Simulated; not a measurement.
Entries from a set of simulations; values are calculated unless marked as measured.

```json
{"subject": "Stack of 1T-HfS2 under 2H-TaSTe, shifted by two thirds of the diagonal in a perpendicular field", "lattice_ang": [[3.5398, 0.0, -0.0], [-1.7699, 3.0655, -0.0], [0.0, 0.0, 27.5302]], "atoms": [["S", 0.6667, 0.3333, 0.3269], ["Hf", 1.0, 1.0, 0.3809], ["S", 0.3333, 0.6667, 0.4352], ["Te", 1.0, 1.0, 0.5517], ["Ta", 0.6667, 0.3333, 0.6221], ["S", 1.0, 1.0, 0.6731]], "method": "plane-wave DFT, PBE-D3(BJ), built-in PAW (and 2 further levels or steps)", "program": "unnamed code", "settings_of_one_run": "cutoff 420 eV, 18×18×1 k-mesh, smearing width 0.02585 eV, collinear spin, 2 layers, stack of 1T-HfS2 under 2H-TaSTe, shifted by two thirds of the diagonal, starting moments 0 0 0 0.01 0.13 0.02 μB", "cost": "10 runs, 14 min in all on 4 threads of Arm Neoverse V2, shared host (the runs of this entry)", "notes": "The run is spin-polarised, with a total moment of 0.46 μB a cell (absolute 0.47). The program’s warnings: xc potential rough in thin density. There is no gap over 0.03 eV, with or without the field. For an open d or f shell that can be the fault of a semilocal functional without a Hubbard term. Spin-orbit coupling is left out, which matters for the bands of elements this heavy.", "results": {"gap_without_field": "none", "work_function_upper_face": "5.44 eV", "step_between_the_vacuum_levels": "0.175 eV", "equivalent_conductor_thickness_atoms_held": "11.3 Å", "equivalent_conductor_thickness_atoms_relaxed": "11.5 Å"}}
```

[Logs are printed without paths, hosts, clocks, repeated set-up lines and the standing remarks that a program may print on its own settings, such as how far it seeks lower states.]

[Hosts, paths, dates, database ids (printed as entryN), source tags and the programs' standing remarks are cut or masked in the printed files.]

[Maps of the electrostatic potential energy from the program leave out the sawtooth potential of an applied field or a dipole correction, so their vacuum need not be flat; planar profiles and work functions include it.]
